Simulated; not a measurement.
# Magnetoresistance across the layers: Ir(100) / 4 Fe(100) / 1 Ir(100) / 4 Fe(100) / Ir(100), part 3 of 3

Wanted: ballistic GMR of Ir(100) / 4 Fe(100) / 1 Ir(100) / 4 Fe(100) / Ir(100) and its neighbours in thickness.

unnamed code; plane-wave DFT, PBE, PAW files, collinear spin; ballistic transport by layer matching (Landauer), zero bias; PAW set soft_1.

So far, absolute magnetization (μB): step 2 (parallel, 1-layer spacer) 20.8; step 3 (antiparallel, 1-layer spacer, alignment antiparallel) 20.9; step 6 (parallel, 2-layer spacer, spacer layers 2) 21.0; step 7 (antiparallel, 2-layer spacer, spacer layers 2, alignment antiparallel) 21.1. Also lead conductance per cell (G₀): 2.03 in steps 2, 3, 6 and 7.

In doubt: warnings of the run leave room for a lower electronic state (steps 2, 7, 10), so energies may not be the lowest and differences between runs may mislead.

### 10. Parallel, 3-layer spacer, spacer layers 3

The spacer grows to 3 layers, parallel moments first.

This step: plane-wave DFT, PBE, PAW files, collinear spin; ballistic transport by layer matching (Landauer), zero bias; PAW set soft_1.

System of this step: Ir(100) / 4 Fe(100) / 3 Ir(100) / 4 Fe(100) / Ir(100). The cell holds 20 atoms: 12 Ir and 8 Fe. Its edges and angles: a = 2.715 Å, b = 2.715 Å, c = 35.819 Å, α = 90.0°, β = 90.0°, γ = 90.0°. It derives from Ir and Fe. Regions: lead, 9 atoms (9 Ir); films, 11 atoms (8 Fe and 3 Ir). The structure is stacked along c, and the current runs across the ab planes.

Input file input.yaml:

```yaml
crystal:
  lattice:
    - [2.7148657757, 0.0, 0.0]
    - [0.0, 2.7148657757, 0.0]
    - [0.0, 0.0, 35.8189972116]
  atoms:
    - { symbol: Ir, position: [0.0, 0.0, 0.0267972326] }
    - { symbol: Ir, position: [0.5, 0.5, 0.0803916978] }
    - { symbol: Ir, position: [0.0, 0.0, 0.133986163] }
    - { symbol: Ir, position: [0.5, 0.5, 0.1875806282] }
    - { symbol: Fe, position: [0.0, 0.0, 0.2366820119], spin: 3.0 }
    - { symbol: Fe, position: [0.5, 0.5, 0.2812903141], spin: 3.0 }
    - { symbol: Fe, position: [0.0, 0.0, 0.3258986163], spin: 3.0 }
    - { symbol: Fe, position: [0.5, 0.5, 0.3705069185], spin: 3.0 }
    - { symbol: Ir, position: [0.0, 0.0, 0.4196083022] }
    - { symbol: Ir, position: [0.5, 0.5, 0.4732027674] }
    - { symbol: Ir, position: [0.0, 0.0, 0.5267972326] }
    - { symbol: Fe, position: [0.5, 0.5, 0.5758986163], spin: 3.0 }
    - { symbol: Fe, position: [0.0, 0.0, 0.6205069185], spin: 3.0 }
    - { symbol: Fe, position: [0.5, 0.5, 0.6651152207], spin: 3.0 }
    - { symbol: Fe, position: [0.0, 0.0, 0.7097235228], spin: 3.0 }
    - { symbol: Ir, position: [0.5, 0.5, 0.7588249065] }
    - { symbol: Ir, position: [0.0, 0.0, 0.8124193718] }
    - { symbol: Ir, position: [0.5, 0.5, 0.866013837] }
    - { symbol: Ir, position: [0.0, 0.0, 0.9196083022] }
    - { symbol: Ir, position: [0.5, 0.5, 0.9732027674] }
magnetization:
  spin_polarized: true
kpoints:
  mp_grid: { grid: [15, 15, 1] }
hamiltonian:
  xc: pbe
  pseudopotentials: { kind: paw, paw: { folder: soft_1 } }
scf:
  occupations: { method: fermi_dirac, width: 0.05 }
output:
  transmission:
    leads: [[0, 1]]
    kmesh: [24, 24]
    e_range: [-0.27, 0.27]
    de: 0.036
  write_potential: true
  write_density: true
  volumetric_format: npy
```

Started as:

```bash
$ dft run input.yaml --threads 8 --pin off --max-ram 15360MiB --backend cpu --events-out ev --progress --plain --runs-dir out
```

Numbers of over 12 decimals in the logs are rounded to 6 here.

What it wrote:

```text
[...]
Crystal: 20 atoms, lattice volume = 264.004 Å³
Basis set: ecut = 420 eV, 5259 PW (Γ)
Bands: 214, of which v1, the nominal top of the filled ones, is band 166 counted from 1 (165 counted from 0)
Symmetry: 16 space group operations
[...]
k-points: 36 of 225
[...]
Starting moments: Σ|m| = 24 μB on 8 of 20 sites
[...]
points     : 91, standing for a mesh of 24 x 24
[...]
filled         : 13.4 meV over the level at which it is neutral
    channels       : 2.048611e0 up, 2.055556e0 down
[...]
slowest decay  : 0.0207 /Å at (0.4583, 0.2917)
  junction   : crystal 0 to crystal 0, -0.70 to 33.20 Å
    transmission   : 6.082884e-1 up, 3.648125e-1 down
[...]
resistance     : 1.4857e-3 Ω µm² beyond half of each lead's own
[key lines of the parts left out:]
SCF converged after 20 iterations
Magnetization: 19.5730 μB (175.7865 up, 156.2135 down)
Free energy (F): -179085.689492 eV
Fermi energy:    22.902939 eV
```

It took 1.9 min on 8 threads of Intel Xeon 6975P-C (Granite Rapids), shared host; peak memory 4.1 GiB.

Numbers from this step:

```
free energy                                                                : -179085.6895 eV
energy at zero smearing                                                    : -179085.6140 eV
Fermi energy                                                               : 22.90 eV
absolute magnetization                                                     : 21.25 μB
step of the lead's potential                                               : 7.7 meV
conductance of the junction                                                : 5.03e14 S/m²
junction conductance per cell                                              : 0.4784 G₀
estimated errors of the junction's conductance                             : 0.5, 0, 8.3, 13.1, 0.5 % (energy step, band edges, k-mesh, leads' steps, distance from neutral)
area resistance that the stack adds (contact term taken off, spin by spin) : 1.486 fΩ m²
```

Per spin. Transmission, zone mean against energy, zero at the Fermi level:

| energy (eV) | T up | T down |
| --- | --- | --- |
| -0.270 | 0.658 | 0.328 |
| -0.234 | 0.639 | 0.338 |
| -0.198 | 0.680 | 0.360 |
| -0.162 | 0.660 | 0.405 |
| -0.126 | 0.651 | 0.476 |
| -0.090 | 0.632 | 0.393 |
| -0.054 | 0.590 | 0.377 |
| -0.018 | 0.586 | 0.356 |
| 0.018 | 0.608 | 0.365 |
| 0.054 | 0.569 | 0.344 |
| 0.090 | 0.576 | 0.361 |
| 0.126 | 0.586 | 0.376 |
| 0.162 | 0.593 | 0.359 |
| 0.198 | 0.600 | 0.335 |
| 0.234 | 0.646 | 0.355 |
| 0.270 | 0.646 | 0.367 |

The conductance of the junction is 5.0e14 S/m², 1.7 times the 2.9e14 S/m² of the last finished run.

### 11. Antiparallel, 3-layer spacer, spacer layers 3, alignment antiparallel

The second film's moments are reversed.

input.yaml, as its differences from that of step 10:

```diff
@@ -17,6 +17,6 @@
     - { symbol: Ir, position: [0.0, 0.0, 0.5267972326] }
-    - { symbol: Fe, position: [0.5, 0.5, 0.5758986163], spin: 3.0 }
-    - { symbol: Fe, position: [0.0, 0.0, 0.6205069185], spin: 3.0 }
-    - { symbol: Fe, position: [0.5, 0.5, 0.6651152207], spin: 3.0 }
-    - { symbol: Fe, position: [0.0, 0.0, 0.7097235228], spin: 3.0 }
+    - { symbol: Fe, position: [0.5, 0.5, 0.5758986163], spin: -3.0 }
+    - { symbol: Fe, position: [0.0, 0.0, 0.6205069185], spin: -3.0 }
+    - { symbol: Fe, position: [0.5, 0.5, 0.6651152207], spin: -3.0 }
+    - { symbol: Fe, position: [0.0, 0.0, 0.7097235228], spin: -3.0 }
     - { symbol: Ir, position: [0.5, 0.5, 0.7588249065] }
```

What it wrote:

```text
[...]
Crystal: 20 atoms, lattice volume = 264.004 Å³
Basis set: ecut = 420 eV, 5259 PW (Γ)
Bands: 214, of which v1, the nominal top of the filled ones, is band 166 counted from 1 (165 counted from 0)
Symmetry: 8 space group operations
[...]
k-points: 36 of 225
[...]
Starting moments: Σ|m| = 24 μB on 8 of 20 sites
[...]
points     : 91, standing for a mesh of 24 x 24
[...]
filled         : 7.3 meV over the level at which it is neutral
    channels       : 2.048611e0 up, 2.048611e0 down
[...]
slowest decay  : 0.0203 /Å at (0.4583, 0.2917)
  junction   : crystal 0 to crystal 0, -0.70 to 33.20 Å
    transmission   : 2.761156e-1 up, 2.762102e-1 down
[...]
resistance     : 2.8909e-3 Ω µm² beyond half of each lead's own
[key lines of the parts left out:]
SCF converged after 19 iterations
Magnetization: 0.0000 μB (166.0000 up, 166.0000 down)
Free energy (F): -179085.698812 eV
Fermi energy:    22.903520 eV
```

Wall time 2.3 min (8 threads); peak memory 4.4 GiB; 16 min of CPU time.

Numbers from this step:

* free energy: -179085.6988 eV
* energy at zero smearing: -179085.6257 eV
* absolute magnetization: 20.99 μB
* step of the lead's potential: 4.7 meV
* estimated errors of the lead's conductance: 0, 7.6, 0.1 % (band edges, k-mesh, distance from neutral)
* lead conductance per cell: 2.025 G₀
* conductance of the junction: 2.98e14 S/m²
* junction conductance per cell: 0.2831 G₀
* estimated errors of the junction's conductance: 0, 0, 10.3, 17.3, 0.8 % (energy step, band edges, k-mesh, leads' steps, distance from neutral)
* area resistance that the stack adds (contact term taken off, spin by spin): 2.891 fΩ m²

Per spin. Transmission, zone mean, T up = T down against energy, zero at the Fermi level:

| energy (eV) | transmission, zone mean, T up = T down |
| --- | --- |
| -0.270 | 0.217 |
| -0.234 | 0.236 |
| -0.198 | 0.233 |
| -0.162 | 0.259 |
| -0.126 | 0.289 |
| -0.090 | 0.266 |
| -0.054 | 0.272 |
| -0.018 | 0.267 |
| 0.018 | 0.276 |
| 0.054 | 0.317 |
| 0.090 | 0.315 |
| 0.126 | 0.337 |
| 0.162 | 0.335 |
| 0.198 | 0.324 |
| 0.234 | 0.334 |
| 0.270 | 0.331 |

The conductance of the junction is 3.0e14 S/m², 41 % under the 5.0e14 S/m² of the last finished run.

### 12. The ladder

Times are for 8 threads of Intel Xeon 6975P-C (Granite Rapids), shared host. Results by setting:

| no. | spacer layers | alignment | conductance of the junction (S/m²) | magnetization (μB) | time | memory (GiB) |
| --- | --- | --- | --- | --- | --- | --- |
| 1 | 1 | parallel | 5.16e14 | 19.39 | 95 s | 3.4 |
| 2 | 1 | antiparallel | 3.09e14 | 1.77e-7 | 2 min | 3.7 |
| 3 | 2 | parallel | 4.76e14 | 19.57 | 92 s | 3.5 |
| 4 | 2 | antiparallel | 2.89e14 | -5.42e-8 | 2 min | 3.6 |
| 5 | 3 | parallel | 5.03e14 | 19.57 | 1.9 min | 4.1 |
| 6 | 3 | antiparallel | 2.98e14 | 1.38e-6 | 2.3 min | 4.4 |

### 13. Magnetoresistance, 3-layer spacer

This step: plane-wave DFT, PBE, PAW files, collinear spin; ballistic transport by layer matching (Landauer), zero bias; (parallel - antiparallel) / antiparallel conductance; PAW set soft_1.

This step gave:

| Quantity | Value |
| --- | --- |
| parallel | 5.03e14 |
| antiparallel | 2.98e14 |
| magnetoresistance | 69.00 % |

Parallel films pass 0.503 and antiparallel ones 0.298×10¹⁵ S/m², a magnetoresistance of 69 %: one spin passes both films easily only when they are parallel.

### 14. Coupling energy, 3-layer spacer

This step: plane-wave DFT, PBE, PAW files, collinear spin; ballistic transport by layer matching (Landauer), zero bias; (E parallel - E antiparallel) / 2A, printed in mJ/m^2; PAW set soft_1.

This step gave:

- E parallel less E antiparallel: 0.01172 eV
- coupling of the two films: 12.74 mJ/m²

The antiparallel state lies lower, by 12 meV per cell.

### 15. Magnetoresistance against the spacer

This step: plane-wave DFT, PBE, PAW files, collinear spin; ballistic transport by layer matching (Landauer), zero bias; against the spacer's thickness; PAW set soft_1.

The magnetoresistance by spacer:

| spacer (layers) | magnetoresistance (%) |
| --- | --- |
| 1.000 | 66.7 |
| 2.000 | 64.3 |
| 3.000 | 69.0 |

### 16. Coupling against the spacer

Coupling of the two films against spacer:

| spacer (layers) | coupling of the two films (mJ/m²) |
| --- | --- |
| 1.000 | 62.7 |
| 2.000 | -23.0 |
| 3.000 | 12.7 |

### 17. What came out

```
magnetoresistance, 1 spacer layers              : 66.7 %
magnetoresistance, 2 spacer layers              : 64.3 %
magnetoresistance, 3 spacer layers              : 69.0 %
E parallel less E antiparallel, 1 spacer layers : 57.7 meV
E parallel less E antiparallel, 2 spacer layers : -21.2 meV
E parallel less E antiparallel, 3 spacer layers : 11.7 meV
```

**Reading.** The ballistic magnetoresistance lies between 64 and 69 % over these spacers. The energy difference changes sign 2 times along the series. Oscillations are known from such multilayers, but so few spacers, one k-point along the stack and the coupling across the lead don't show one. The cell repeats, so the films also couple across the lead, and with one k-point along the stack and this mesh differences under about 1 meV aren't converged. Interfaces are ideal and not relaxed. Spin-orbit coupling is left out, which matters for Ir. One magnetic start was tried for each arrangement, and the two spins conduct in parallel without mixing. The program's error estimates for the conductances, leads' steps apart, run from 7.6 to 14 %. The program's estimate of the error from the leads' steps alone runs to 3785 %, although the steps are small; only longer leads would test it. Fe(100) is compressed by 5.3 % in plane to fit Ir(100), at its own atomic volume.

[Logs are printed without paths, hosts, clocks, repeated set-up lines and the standing remarks that a program may print on its own settings, such as how far it seeks lower states.]

[Hosts, paths, dates, database ids (printed as entryN), source tags and the programs' standing remarks are cut or masked in the printed files.]
